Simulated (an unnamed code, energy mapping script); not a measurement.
## LiRuS2 in the alpha-NaFeO2 structure: energy mapping under PBE+U (2 eV)

Aim: the exchange couplings of LiRuS2 in the alpha-NaFeO2 structure from the energies of a few collinear orders, and the ordering temperature that they give.

Calculated with the unnamed code; PBE with U = 2 eV on Ru d, ortho-atomic projectors; plane waves, U on orthogonalised atomic orbitals unless named otherwise, collinear spin, no spin–orbit coupling.

Report form: the programs' logs are mostly left out.

In doubt: warnings of the run leave room for a lower electronic state (step 5), so energies may not be the lowest and differences between runs may mislead.

## (1) The structure

Symmetry: R-3m, No. 166, trigonal system. The conventional cell has a = 3.549 Å, b = 3.549 Å, c = 16.476 Å, α = 90.00°, β = 90.00°, γ = 120.00°. Nearest to Li lie 6 S at 2.55 Å. Nearest to Ru lie 6 S at 2.39 Å. Nearest to S lie 3 Ru at 2.39 Å and 3 Li at 2.55 Å. alpha-NaFeO2 prototype, lattice guessed from radii. Farther neighbours and most contacts between anions are not listed.

Coordinates:

```cif
data_structure
_symmetry_space_group_name_H-M 'R-3m:H'
_symmetry_Int_Tables_number 166
_cell_length_a 3.5488
_cell_length_b 3.5488
_cell_length_c 16.4762
_cell_angle_alpha 90.000
_cell_angle_beta 90.000
_cell_angle_gamma 120.000
_cell_volume 179.70
loop_
_atom_site_label
_atom_site_type_symbol
_atom_site_symmetry_multiplicity
_atom_site_Wyckoff_symbol
_atom_site_fract_x
_atom_site_fract_y
_atom_site_fract_z
_atom_site_occupancy
Li1 Li 3 a 0.00000 0.00000 0.00000 1
Ru1 Ru 3 b 0.66667 0.33333 0.83333 1
S1 S 6 c 0.33333 0.66667 0.90780 1
```

This cell was built for the study (alpha-NaFeO2 prototype, lattice guessed from radii), not taken from an experiment; the compound need not form in this structure.

The cell was relaxed beforehand in the unnamed code under PBE with U = 1.6 eV on Ru d, ortho-atomic projectors, D3(BJ) dispersion, from parallel moments.

The U corrects the self-interaction that lets semilocal functionals spread d and f electrons too far. Its value here is typed, not computed.

## (2) Probe run

One run in the crystal's own cell, under PBE with U = 1.9 eV on Ru d, ortho-atomic projectors, shows which elements keep a moment. Transition or f elements with 0.3 μB or more enter the spin model; moments induced on other atoms do not.

Input file input.yaml:

```yaml
crystal:
  lattice:
    - [1.774401981, 1.024451462, 5.492052956]
    - [-1.774401981, 1.024451462, 5.492052956]
    - [0.0, -2.048902923, 5.492052956]
  atoms:
    - { symbol: Li, position: [0.0, 0.0, 0.0] }
    - { symbol: Ru, position: [0.5, 0.5, 0.5], spin: 2.0 }
    - { symbol: S, position: [0.241133588, 0.241133588, 0.241133588] }
    - { symbol: S, position: [0.758866412, 0.758866412, 0.758866412] }
magnetization:
  spin_polarized: true
kpoints:
  mp_grid: { grid: [8, 8, 8] }
hamiltonian:
  xc: pbe
  hubbard:
    sites: [{ species: Ru, l: d, u_eff: 1.9 }]
    projectors: ortho-atomic
scf:
  occupations: { method: fermi_dirac, width: 0.05 }
output:
  eigenvalues: true
```

Command:

```
> dft run input.yaml --threads 4 --pin off --max-ram 8192MiB --backend cpu --events-out ev --progress --plain --runs-dir out
```

Elapsed: 27 s, on 4 threads of Arm Neoverse V2, shared host; peak memory 1.1 GiB.

Spin moment in the sphere by atom:

```tsv
atom	spin moment in the sphere (μB)
Li1	0.004
Ru2	0.401
S3	0.050
S4	0.050
```

The run ends ferromagnetic; Ru carries the moments.

## (3) One set of occupation matrices for all orders

A corrected shell can settle in several orbital fillings. One parallel run, with an occupation width a fifth wider than the orders use, therefore is to supply the occupation matrices. All orders start from them.

input.yaml, the sections that differ from step 2:

```yaml
kpoints:
  mp_grid: { grid: [9, 9, 9] }
hamiltonian:
  xc: pbe
  hubbard:
    sites: [{ species: Ru, l: d, u_eff: 2.0 }]
    projectors: ortho-atomic
scf:
  occupations: { method: fermi_dirac, width: 0.06 }
# crystal, magnetization, output: as in step 2
```

It took 3 min on 4 threads; peak memory 2.3 GiB; 12 min of CPU time.

This step gave:

| Item | Value |
| --- | --- |
| final state | ferromagnetic |
| electrons in the corrected shells | 7.167 e |
| largest moment | 0.629 μB |

## (4) Run 1 (parallel; cell A, 8 atoms)

Each cell gets its own parallel run on the same mesh, so that most of the mesh error cancels in the differences.

Input file input.yaml:

```yaml
crystal:
  lattice:
    - [1.774401981, -3.073354385, 0.0]
    - [1.774401981, 1.024451462, 5.492052956]
    - [-5.323205943, -3.073354385, 0.0]
  atoms:
    - { symbol: Li, position: [0.5, 0.0, 0.5] }
    - { symbol: Li, position: [0.0, 0.0, 0.0] }
    - { symbol: Ru, position: [0.5, 0.5, 0.0], spin: 2.0 }
    - { symbol: Ru, position: [0.0, 0.5, 0.5], spin: 2.0 }
    - { symbol: S, position: [0.5, 0.723400764, 0.741133588] }
    - { symbol: S, position: [0.0, 0.723400764, 0.241133588] }
    - { symbol: S, position: [0.5, 0.276599236, 0.258866412] }
    - { symbol: S, position: [0.0, 0.276599236, 0.758866412] }
magnetization:
  spin_polarized: true
kpoints:
  mp_grid: { grid: [8, 5, 5] }
hamiltonian:
  xc: pbe
  hubbard:
    sites:
      - { species: Ru, l: d, u_eff: 2.0 }
      - { site: 2, l: d, u_eff: 2.0, starting_ns: [{ spin: up, occupation_matrix: ru2_major }, { spin: down, occupation_matrix: ru2_minor }] }
      - { site: 3, l: d, u_eff: 2.0, starting_ns: [{ spin: up, occupation_matrix: ru2_major }, { spin: down, occupation_matrix: ru2_minor }] }
    projectors: ortho-atomic
    occupation_matrices:
      ru2_major:
        matrix:
          - [0.959, -0.001, 0.001, 0.005, -0.008]
          - [-0.001, 0.673, 0.007, -0.003, 0.214]
          - [0.001, 0.007, 0.681, 0.211, -0.003]
          - [0.005, -0.003, 0.211, 0.814, -0.002]
          - [-0.008, 0.214, -0.003, -0.002, 0.816]
      ru2_minor:
        matrix:
          - [0.656, 0.097, -0.056, -0.101, 0.175]
          - [0.097, 0.6, 0.036, 0.047, 0.119]
          - [-0.056, 0.036, 0.642, 0.174, 0.047]
          - [-0.101, 0.047, 0.174, 0.723, 0.104]
          - [0.175, 0.119, 0.047, 0.104, 0.603]
scf:
  occupations: { method: fermi_dirac, width: 0.05 }
output:
  eigenvalues: true
  write_density: true
  write_potential: true
  elf: true
  volumetric_format: npy
```

Elapsed: 28 s, on 4 threads; peak memory 1 GiB.

Spin moment in the sphere by atom:

```tsv
atom	spin moment in the sphere (μB)
Li1	0.003
Li2	0.003
Ru3	0.620
Ru4	0.620
S5	0.046
S6	0.046
S7	0.046
S8	0.046
```

The run ends ferromagnetic.

Spin density in the bc plane at fractional x = 0.000, with atoms of Li and Ru and S within 0.2 Å of it.

Ten even steps from '0' (0.00 e/Å³) to '9' (0.39 e/Å³), each cell a mean:
```
0000000000000000
0000000000000000
0000000000000000
0000000000000000
0000000010000000
0000000142000000
0000000283310000
0000015899510000
0000037782100000
0000011550000000
0000000210000000
0000000000000000
0000000000000000
0000000000000000
0000000000000000
0000000000000000
```
Columns run along b (5.9 Å), rows up along c (6.1 Å). Atoms in or near the plane, at fractional coordinates: Li at (0.00, 0.00), Ru at (0.50, 0.50), S at (0.72, 0.24), S at (0.28, 0.76).

ELF in the bc plane at fractional x = 0.000, with atoms of Li and Ru and S within 0.2 Å of it. It is the smooth field of the valence electrons, not physical close to the nuclei.

Ten even steps from '0' (0.18 × 1e-1) to '9' (9.80 × 1e-1), each cell a mean:
```
8203565310000029
0157777620000001
1587447630000000
3895017621111000
5896368422211000
5898885255421000
3677642467521000
1244225536522210
0001246555235653
2001236752478886
2001123325876897
2000111137612797
0000000157414885
0000000147767861
6400000136776512
9700111112332018
```
Columns run along b (5.9 Å), rows up along c (6.1 Å). Atoms in or near the plane, at fractional coordinates: Li at (0.00, 0.00), Ru at (0.50, 0.50), S at (0.72, 0.24), S at (0.28, 0.76).

## (5) Run 2 (compensated +−; cell A, 8 atoms)

This order reverses 4 of the 6 neighbours at 3.55 Å and 4 of the 6 neighbours at 5.86 Å, counted for an average magnetic atom.

Changes to input.yaml since step 4:

```diff
@@ -9,3 +9,3 @@
     - { symbol: Ru, position: [0.5, 0.5, 0.0], spin: 2.0 }
-    - { symbol: Ru, position: [0.0, 0.5, 0.5], spin: 2.0 }
+    - { symbol: Ru, position: [0.0, 0.5, 0.5], spin: -2.0 }
     - { symbol: S, position: [0.5, 0.723400764, 0.741133588] }
@@ -24,3 +24,3 @@
       - { site: 2, l: d, u_eff: 2.0, starting_ns: [{ spin: up, occupation_matrix: ru2_major }, { spin: down, occupation_matrix: ru2_minor }] }
-      - { site: 3, l: d, u_eff: 2.0, starting_ns: [{ spin: up, occupation_matrix: ru2_major }, { spin: down, occupation_matrix: ru2_minor }] }
+      - { site: 3, l: d, u_eff: 2.0, starting_ns: [{ spin: up, occupation_matrix: ru2_minor }, { spin: down, occupation_matrix: ru2_major }] }
     projectors: ortho-atomic
```

Wall time 1.8 min (4 threads); peak memory 1.4 GiB; 7.2 min of CPU time.

Spin moment in the sphere by atom:

```tsv
atom	spin moment in the sphere (μB)
Li1	0.000
Li2	0.000
Ru3	0.668
Ru4	-0.668
S5	-0.030
S6	0.030
S7	-0.030
S8	0.030
```

The run ends antiferromagnetic, 17.17 meV a magnetic atom below the parallel order of its cell (energies taken at zero occupation width, not the printed F).

Spin density in the bc plane at fractional x = 0.000, with atoms of Li and Ru and S within 0.2 Å of it.

Ten even steps from '_' (-7.32 × 1e-1 e/Å³) to '@' (0.26 × 1e-1 e/Å³), each cell a mean:
```
@@@@@@@@@@@@@@@@@@@@@@@@@@@@@@@@
@@@@@@@@@@@@@@@@@@@@@@@@@@@@@@@@
@@@@@@@@@@@@@@@@@@@@@@@@@@@@@@@@
@@@@@@@@@@@@@@@@@@@@@@@@@@@@@@@@
@@@@@@@@@@@@@@@@@@@@@@@@@@@@@@@@
@@@@@@@@@@@@@@@@%%%%##%%@@@@@@@@
@@@@@@@@@@@@@@%%%%::--##@@@@@@@@
@@@@@@@@@@%%**++==__++%%@@@@@@@@
@@@@@@@@%%**__::##%%%%@@@@@@@@@@
@@@@@@@@%%##++%%%%@@@@@@@@@@@@@@
@@@@@@@@@@%%@@@@@@@@@@@@@@@@@@@@
@@@@@@@@@@@@@@@@@@@@@@@@@@@@@@@@
@@@@@@@@@@@@@@@@@@@@@@@@@@@@@@@@
@@@@@@@@@@@@@@@@@@@@@@@@@@@@@@@@
@@@@@@@@@@@@@@@@@@@@@@@@@@@@@@@@
@@@@@@@@@@@@@@@@@@@@@@@@@@@@@@@@
```
Columns run along b (5.9 Å), rows up along c (6.1 Å). Atoms in or near the plane, at fractional coordinates: Li at (0.00, 0.00), Ru at (0.50, 0.50), S at (0.72, 0.24), S at (0.28, 0.76).

ELF in the bc plane at fractional x = 0.000, with atoms of Li and Ru and S within 0.2 Å of it. It is the smooth field of the valence electrons, not physical close to the nuclei.

Values in units of 1e-1, 16 rows by 16 columns, each cell a mean:
```
8.7 2.4 1.2 3.9 5.4 6.0 5.6 3.9 1.8 1.1 0.9 0.6 0.4 0.2 2.5 9.3
1.0 1.5 5.8 7.6 7.7 7.7 7.8 6.4 2.9 0.8 0.4 0.3 0.3 0.2 0.4 2.1
1.4 6.0 8.4 7.9 4.7 4.3 7.1 6.9 3.1 0.9 0.6 0.7 0.7 0.5 0.3 0.3
3.8 8.1 8.9 5.7 0.7 2.1 7.0 6.6 2.6 1.5 1.5 1.4 1.2 0.8 0.5 0.6
5.2 8.6 8.9 6.2 3.6 6.5 8.0 4.7 2.6 3.2 2.4 1.7 1.4 0.9 0.5 0.9
5.1 8.3 8.8 8.3 8.2 8.1 5.0 2.6 5.4 6.0 3.4 1.7 1.3 0.8 0.4 0.9
3.0 6.4 7.7 7.8 7.0 4.3 2.5 4.6 6.5 6.7 4.8 2.2 1.4 0.9 0.5 0.7
1.2 2.7 4.1 4.2 3.0 2.6 5.2 5.1 3.2 6.2 4.9 2.3 2.2 2.5 1.9 1.0
1.1 0.7 1.1 1.4 1.8 3.4 6.4 5.7 4.9 4.8 2.7 3.7 5.8 6.5 5.8 3.4
2.2 0.5 0.5 1.0 1.5 2.6 5.5 7.1 5.2 2.5 4.6 7.7 8.4 8.5 8.3 6.5
2.8 0.5 0.6 1.1 1.5 2.0 3.8 4.5 2.8 5.0 8.1 7.4 6.5 8.3 8.9 7.7
2.1 0.5 0.6 1.1 1.5 1.8 2.1 2.1 3.8 7.4 6.4 1.8 2.2 7.8 8.9 7.3
1.0 0.3 0.5 0.8 1.0 1.0 0.9 1.5 5.0 7.4 4.7 1.4 4.1 8.4 8.4 5.5
0.4 0.2 0.2 0.4 0.5 0.4 0.5 1.5 5.1 7.5 7.3 6.6 7.7 8.1 6.2 1.6
6.5 4.3 0.3 0.2 0.3 0.4 0.6 1.4 3.7 6.4 7.3 7.2 6.7 5.1 1.4 2.1
9.8 7.1 0.6 0.6 1.3 1.8 1.9 1.6 1.9 3.0 3.8 3.5 2.5 0.9 1.4 8.8
```
Columns run along b (5.9 Å), rows up along c (6.1 Å). Atoms in or near the plane, at fractional coordinates: Li at (0.00, 0.00), Ru at (0.50, 0.50), S at (0.72, 0.24), S at (0.28, 0.76).

## (6) Order 3: parallel, cell B of 8 atoms

The parallel order again, as the reference for this cell.

This run holds the same structure in another cell (b 5.862 → 3.549 Å, c 6.147 → 11.174 Å, α 110.5 → 80.9°, β 90.0 → 80.9°, γ 90.0 → 60.0°).

Input file input.yaml:

```yaml
crystal:
  lattice:
    - [1.774401981, -3.073354385, 0.0]
    - [3.548803962, 0.0, 0.0]
    - [1.774401981, -1.024451461, 10.984105912]
  atoms:
    - { symbol: Li, position: [0.0, 0.0, 0.0] }
    - { symbol: Li, position: [0.5, 0.5, 0.5] }
    - { symbol: Ru, position: [0.75, 0.75, 0.75], spin: 2.0 }
    - { symbol: Ru, position: [0.25, 0.25, 0.25], spin: 2.0 }
    - { symbol: S, position: [0.879433206, 0.879433206, 0.361700382] }
    - { symbol: S, position: [0.379433206, 0.379433206, 0.861700382] }
    - { symbol: S, position: [0.620566794, 0.620566794, 0.138299618] }
    - { symbol: S, position: [0.120566794, 0.120566794, 0.638299618] }
magnetization:
  spin_polarized: true
kpoints:
  mp_grid: { grid: [9, 9, 9] }
hamiltonian:
  xc: pbe
  hubbard:
    sites:
      - { species: Ru, l: d, u_eff: 2.0 }
      - { site: 2, l: d, u_eff: 2.0, starting_ns: [{ spin: up, occupation_matrix: ru2_major }, { spin: down, occupation_matrix: ru2_minor }] }
      - { site: 3, l: d, u_eff: 2.0, starting_ns: [{ spin: up, occupation_matrix: ru2_major }, { spin: down, occupation_matrix: ru2_minor }] }
    projectors: ortho-atomic
    occupation_matrices:
      ru2_major:
        matrix:
          - [0.959, -0.001, 0.001, 0.005, -0.008]
          - [-0.001, 0.673, 0.007, -0.003, 0.214]
          - [0.001, 0.007, 0.681, 0.211, -0.003]
          - [0.005, -0.003, 0.211, 0.814, -0.002]
          - [-0.008, 0.214, -0.003, -0.002, 0.816]
      ru2_minor:
        matrix:
          - [0.656, 0.097, -0.056, -0.101, 0.175]
          - [0.097, 0.6, 0.036, 0.047, 0.119]
          - [-0.056, 0.036, 0.642, 0.174, 0.047]
          - [-0.101, 0.047, 0.174, 0.723, 0.104]
          - [0.175, 0.119, 0.047, 0.104, 0.603]
scf:
  occupations: { method: fermi_dirac, width: 0.05 }
output:
  eigenvalues: true
```

Wall time 74 s (4 threads); peak memory 2.7 GiB.

The run ends ferromagnetic. For each magnetic atom its energy differs from the parallel run of the first cell by -1.03 meV, an error that one common reference would have brought in.

## (7) Compensated +− start in cell B (8 atoms)

This order reverses 0 of the 6 neighbours at 3.55 Å and 6 of the 6 neighbours at 5.86 Å, counted for an average magnetic atom.

Changes to input.yaml since step 6:

```diff
@@ -9,3 +9,3 @@
     - { symbol: Ru, position: [0.75, 0.75, 0.75], spin: 2.0 }
-    - { symbol: Ru, position: [0.25, 0.25, 0.25], spin: 2.0 }
+    - { symbol: Ru, position: [0.25, 0.25, 0.25], spin: -2.0 }
     - { symbol: S, position: [0.879433206, 0.879433206, 0.361700382] }
@@ -24,3 +24,3 @@
       - { site: 2, l: d, u_eff: 2.0, starting_ns: [{ spin: up, occupation_matrix: ru2_major }, { spin: down, occupation_matrix: ru2_minor }] }
-      - { site: 3, l: d, u_eff: 2.0, starting_ns: [{ spin: up, occupation_matrix: ru2_major }, { spin: down, occupation_matrix: ru2_minor }] }
+      - { site: 3, l: d, u_eff: 2.0, starting_ns: [{ spin: up, occupation_matrix: ru2_minor }, { spin: down, occupation_matrix: ru2_major }] }
     projectors: ortho-atomic
```

Wall time 86 s (4 threads); peak memory 2.7 GiB.

The run ends antiferromagnetic, 3.11 meV a magnetic atom below the parallel order of its cell (energies taken at zero occupation width, not the printed F).

## (8) Mapping onto a Heisenberg model

Each energy difference is a sum of couplings weighted by the pairs that the order reverses. A few near shells are fitted to the differences by least squares. Energies are those extrapolated to zero occupation width, not the free energies F.

The orders side by side; each is measured from the parallel order in the same cell and on the same mesh:

```tsv
order	atoms	energy (meV a magnetic atom)	moments (μB)	moments kept as typed	opposed neighbours at 3.55, 5.86 Å
parallel in cell A	8	0.00	0.62	yes	0, 0
compensated +− in cell A	8	-17.17	0.67	yes	4, 4
parallel in cell B	8	0.00	0.63	yes	0, 0
compensated +− in cell B	8	-3.11	0.63	yes	0, 6
```

Couplings from the energies, with E = −Σ J e·e over ordered pairs:

```tsv
pair	distance (Å)	neighbours	J (meV)
Ru–Ru	3.55	6	-1.89
Ru–Ru	5.86	6	-0.259
```

These orders cannot tell some unfitted shells from fitted ones: the value at 3.55 Å holds J(3.55) + J(6.15) − J(6.85) and the value at 5.86 Å holds J(5.86) + J(6.85) + 2 J(7.72); other unfitted shells add to the values wholly or in part. No temperature is drawn.

Limits of this fit: some orders are gapless and others have a gap.

## (9) Outcome

```yaml
lowest_order_tried: compensated +− in cell A
largest_fitted_value_a_combination_of_shells_ru_ru_at_3p55_a: -1.89 meV
```

What this shows: Of the orders tried, LiRuS2 in the alpha-NaFeO2 structure prefers the order “compensated +− in cell A” under PBE+U (2 eV), with 4 of 6 neighbours at 3.55 Å and 4 of 6 neighbours at 5.86 Å opposed. Orders that were not tried, spirals among them, may lie lower. The largest fitted value is -1.9 meV, at 3.55 Å. It is a combination of shells that these orders cannot split, so neither its size nor its sign can be laid on that pair alone. The orders also reverse pairs at 6.15 and 6.85 Å, which are not fitted, so the fitted values hold their part too. No fitted order reverses the pairs at 7.10 Å, so their coupling is unknown and is set to zero in the model. 2 energy differences fix 2 couplings with none to spare, so the fit tests nothing. In the fitted orders moments change by up to 7.8 % against the parallel run of the same cell, so the mapping is rough. With a near shell that the orders cannot separate, no temperature is given. The fit is in doubt: some orders are gapless and others have a gap. The couplings are then rough, the small ones most of all. The program narrowed the symmetry for the carried occupation matrices. Where that marks an ordered orbital filling, bonds of one length need not share one coupling; each fitted J is a mean over the bonds that the orders reverse. The cell was built from a prototype and relaxed; a distortion that needs a larger cell, or another structure that the compound may prefer, is not captured.

[Logs and program files are shortened in this print: banners, set-up blocks, solver, clock and traceback lines can be left out without a mark of their own.]

[Logs are printed without paths, hosts, clocks, repeated set-up lines and the standing remarks that a program may print on its own settings, such as how far it seeks lower states.]

[Hosts, paths, dates, database ids (printed as entryN), source tags and the programs' standing remarks are cut or masked in the printed files.]

[Where a cell is said to come from a database of computed structures, the database is the Materials Project.]
